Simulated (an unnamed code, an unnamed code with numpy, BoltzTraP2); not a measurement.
# Carriers in Mg3PN (invented, started as antiperovskite), part 2 of 3

How do electrons and holes move in Mg3PN (invented, started as antiperovskite)? Find the band edges, their curvature and the transport coefficients against doping.

unnamed code; DFT LDA, scalar-relativistic, plane waves, PAW.

So far, gap on the ground-state mesh (eV): step 2 (a first look on a coarse mesh) 1.27; step 3 (relaxing cell and atoms, k-mesh 6×6×6) 1.67; step 4 (relaxing cell and atoms, k-mesh 8×8×8, smearing width 0.02 eV) 1.67; step 7 (k-mesh 8×8×8, smearing width 0.01 eV, other band count) 1.67.

### Step 8. Transport from the interpolated bands

Boltzmann transport with one relaxation time: doping only moves the chemical potential, and τ drops out of the Seebeck and Hall coefficients.

This step: DFT LDA, scalar-relativistic, plane waves, PAW (unnamed code with numpy post-processing).

This step gave:

```
hole density-of-states mass at 300 K     : 1.55 m_e, all valleys
electron density-of-states mass at 300 K : 0.962 m_e, all valleys; rough where light
gap used                                 : 1.675 eV
```

Rigid bands, constant relaxation time; rows that the mesh does not resolve are left out; x, y and z agree. Transport, by row, the first 40 of 48 rows:

```
T (K)  doping (cm^-3, + holes)  mu - E_VBM (eV)  S x (uV/K)  sigma/tau x (1/(Ω m s))  kappa_e/tau x (W/(m K s))  S² sigma/tau x (W/(m K² s))  R_H, B along z (cm³/C)  Lorenz number (1e-8 V²/K²)  conductivity mass (m_e)  minority/majority carriers  mean S with tau ~ 1/DOS (uV/K)
  300                 -1.00e21            2.062       -31.9                  7.26e19                    5.21e14                      7.41e10                -0.00413                        2.39                    0.388                    1.10e-36                           -11.8
  300                 -3.00e20            1.879       -63.9                  2.34e19                    1.67e14                      9.57e10                 -0.0147                        2.37                    0.361                    4.30e-33                           -26.3
  300                 -1.00e20            1.771      -100.6                  7.25e18                    5.12e13                      7.33e10                 -0.0528                        2.35                    0.389                    8.70e-31                           -62.6
  300                 -3.00e19            1.698      -183.8                  1.93e18                    1.18e13                      6.52e10                  -0.209                        2.04                    0.438                    4.80e-29                          -151.4
  300                 -1.00e19            1.658      -276.6                  6.03e17                    3.48e12                      4.61e10                  -0.666                        1.92                    0.467                    6.80e-28                            -246
  300                 -3.00e18            1.623      -380.4                  1.76e17                    9.94e11                      2.55e10                   -2.27                        1.88                     0.48                    8.80e-27                          -350.5
  300                 -1.00e18            1.593      -475.1                  5.82e16                    3.27e11                      1.31e10                   -6.85                        1.87                    0.484                    8.30e-26                          -445.5
  300                 -1.00e17            1.534      -673.6                  5.80e15                    3.24e10                       2.63e9                   -68.7                        1.86                    0.486                    8.40e-24                          -644.1
  300                  1.00e17           0.1599       740.2                  3.80e15                    2.02e10                       2.08e9                    92.9                        1.77                    0.742                    8.40e-24                           703.6
  300                  1.00e18           0.1002       541.8                  3.80e16                    2.02e11                      1.12e10                    9.28                        1.77                    0.741                    8.40e-26                           505.3
  300                  3.00e18           0.0714       447.3                  1.14e17                    6.09e11                      2.28e10                    3.09                        1.78                    0.741                    9.10e-27                           410.8
  300                  1.00e19           0.0387       344.2                  3.82e17                    2.05e12                      4.52e10                   0.924                        1.79                    0.738                    7.80e-28                           307.8
  300                  3.00e19            0.006       251.4                  1.16e18                    6.35e12                      7.31e10                   0.305                        1.83                    0.731                    7.30e-29                           215.4
  300                  1.00e20          -0.0401       155.7                  3.92e18                    2.28e13                      9.50e10                  0.0894                        1.94                     0.72                    3.70e-30                           120.2
  300                  3.00e20          -0.1072        85.5                  1.15e19                    7.41e13                      8.44e10                  0.0287                        2.14                    0.733                    9.10e-32                              51
  300                  1.00e21          -0.2353        41.9                  3.23e19                    2.31e14                      5.68e10                  0.0084                        2.38                    0.872                    1.90e-34                            10.2
  600                 -1.00e21            2.053         -64                  7.13e19                    9.90e14                      2.92e11                 -0.0042                        2.31                    0.395                    7.50e-19                           -25.9
  600                 -3.00e20            1.862      -116.8                  2.29e19                    3.09e14                      3.13e11                 -0.0147                        2.25                    0.369                    1.00e-16                           -58.8
  600                 -1.00e20            1.746      -181.6                  7.39e18                    1.00e14                      2.44e11                 -0.0491                        2.26                    0.381                    2.80e-15                            -119
  600                 -3.00e19            1.657      -273.5                  2.12e18                    2.78e13                      1.58e11                  -0.178                        2.19                    0.399                    5.30e-14                          -214.5
  600                 -1.00e19            1.592      -365.5                  6.92e17                    8.94e12                      9.24e10                  -0.548                        2.15                    0.407                    5.60e-13                          -307.9
  600                 -3.00e18            1.526      -468.4                  2.06e17                    2.64e12                      4.52e10                   -1.85                        2.14                    0.411                    6.60e-12                          -411.3
  600                 -1.00e18            1.469      -562.9                  6.84e16                    8.78e11                      2.17e10                   -5.56                        2.14                    0.412                    6.00e-11                          -505.9
  600                 -1.00e17            1.349      -761.2                  6.84e15                    8.76e10                       3.96e9                   -55.7                        2.14                    0.412                     6.00e-9                          -704.3
  600                  1.00e17           0.3708       824.5                  3.73e15                    4.06e10                       2.54e9                    88.6                        1.81                    0.755                     6.00e-9                           774.1
  600                  1.00e18           0.2517       626.2                  3.73e16                    4.06e11                      1.46e10                    8.86                        1.81                    0.755                    6.00e-11                           575.8
  600                  3.00e18           0.1946       531.6                  1.12e17                    1.22e12                      3.16e10                    2.95                        1.81                    0.755                    6.70e-12                           481.2
  600                  1.00e19           0.1313       428.2                  3.73e17                    4.07e12                      6.84e10                   0.885                        1.82                    0.755                    5.90e-13                           377.7
  600                  3.00e19           0.0715       334.7                  1.12e18                    1.23e13                      1.25e11                   0.294                        1.84                    0.757                    6.20e-14                             284
  600                  1.00e20         -8.00e-4         235                  3.70e18                    4.21e13                      2.04e11                  0.0876                         1.9                    0.762                    4.60e-15                           183.6
  600                  3.00e20          -0.0843       152.6                  1.07e19                    1.32e14                      2.49e11                  0.0287                        2.05                    0.789                    3.00e-16                            99.4
  600                  1.00e21          -0.2195          89                  3.10e19                    4.53e14                      2.46e11                 0.00846                        2.44                    0.909                    6.60e-18                            30.6
  900                 -1.00e21            2.037       -94.4                  6.97e19                    1.41e15                      6.21e11                -0.00428                        2.25                    0.404                    9.90e-13                           -42.1
  900                 -3.00e20            1.834      -160.5                  2.23e19                    4.34e14                      5.74e11                 -0.0147                        2.16                    0.379                    4.50e-11                           -92.1
  900                 -1.00e20            1.704      -237.7                  7.38e18                    1.44e14                      4.17e11                 -0.0469                        2.16                    0.382                    7.30e-10                          -164.3
  900                 -3.00e19            1.591      -334.4                  2.18e18                    4.22e13                      2.44e11                  -0.162                        2.15                    0.388                     1.00e-8                          -261.2
  900                 -1.00e19              1.5      -427.1                  7.22e17                    1.39e13                      1.32e11                  -0.494                        2.15                     0.39                     1.00e-7                          -354.2
  900                 -3.00e18            1.405      -530.2                  2.16e17                    4.17e12                      6.07e10                   -1.65                        2.14                    0.391                     1.10e-6                          -457.4
  900                 -1.00e18            1.319      -624.7                  7.19e16                    1.39e12                      2.81e10                   -4.97                        2.15                    0.392                     1.00e-5                          -551.9
  900                 -1.00e17             1.14      -821.8                  7.20e15                    1.56e11                       4.86e9                   -49.6                        2.41                    0.392                       0.001                          -749.8
```

Mean of the diagonal. Table of Seebeck coefficient by p-type doping:

```
p-type doping (cm^-3)  300 K (μV/K)  600 K (μV/K)  900 K (μV/K)
               1.0e17           740           824           883
               1.0e18           542           626           690
               3.0e18           447           532           596
               1.0e19           344           428           492
               3.0e19           251           335           398
               1.0e20           156           235           298
               3.0e20          85.5           153           214
               1.0e21          41.9            89           144
```

The density of states by energy, zero at the valence-band maximum; read off at these points:

```
energy (eV)  density of states (states/eV/cell)
      -1.50                                2.23
      -1.40                                2.04
      -1.30                                2.09
      -1.20                                2.20
      -1.10                                2.98
      -1.00                                2.98
      -0.90                                2.86
      -0.80                                3.10
      -0.70                                4.11
      -0.64                                6.24
      -0.60                                5.41
      -0.50                                1.63
      -0.40                               0.874
      -0.30                               0.665
      -0.20                               0.425
      -0.10                               0.227
       0.00                               0.045
       0.10                                   0
       0.20                                   0
       0.30                                   0
       0.40                                   0
       0.50                                   0
       0.60                                   0
       0.70                                   0
       0.80                                   0
       0.90                                   0
       1.00                                   0
       1.10                                   0
       1.20                                   0
       1.30                                   0
       1.40                                   0
       1.50                                   0
       1.60                                   0
       1.70                              0.0630
       1.80                               0.092
       1.90                               0.219
       2.00                               0.347
       2.10                               0.364
       2.20                               0.463
       2.30                               0.664
       2.40                               0.690
       2.50                               0.962
       2.60                                1.08
       2.70                                1.42
       2.80                                1.59
       2.90                                2.10
       3.00                                2.42
       3.10                                2.78
```

Settings: bands on 12×12×12 points, 599 star functions (5 a point), sums on 77×77×77; no shift of the gap.

### Step 9. BoltzTraP2

A public code on the same bands checks the own sums.

This step: DFT LDA, scalar-relativistic, plane waves, PAW; rigid bands, constant relaxation time (BoltzTraP2 26.3.1).

Command:

```bash
btp2 -vv -n 4 interpolate -m 3 -e -0.1 -E 0.1 boltztrap.boltztrap
btp2 -vv -n 4 integrate interpolation.bt2 300:801:250
```

Wall time 4.3 s (4 threads of Intel Xeon Platinum 8488C (Sapphire Rapids), shared host); peak memory 0.52 GiB.

(Part 2 of 3 ends here.)

[Launcher and loader lines and one remark on files are left out of these logs.]

[Logs are printed without paths, hosts, clocks, repeated set-up lines and the standing remarks that a program may print on its own settings, such as how far it seeks lower states.]

[Hosts, paths, dates, database ids (printed as entryN), source tags and the programs' standing remarks are cut or masked in the printed files.]
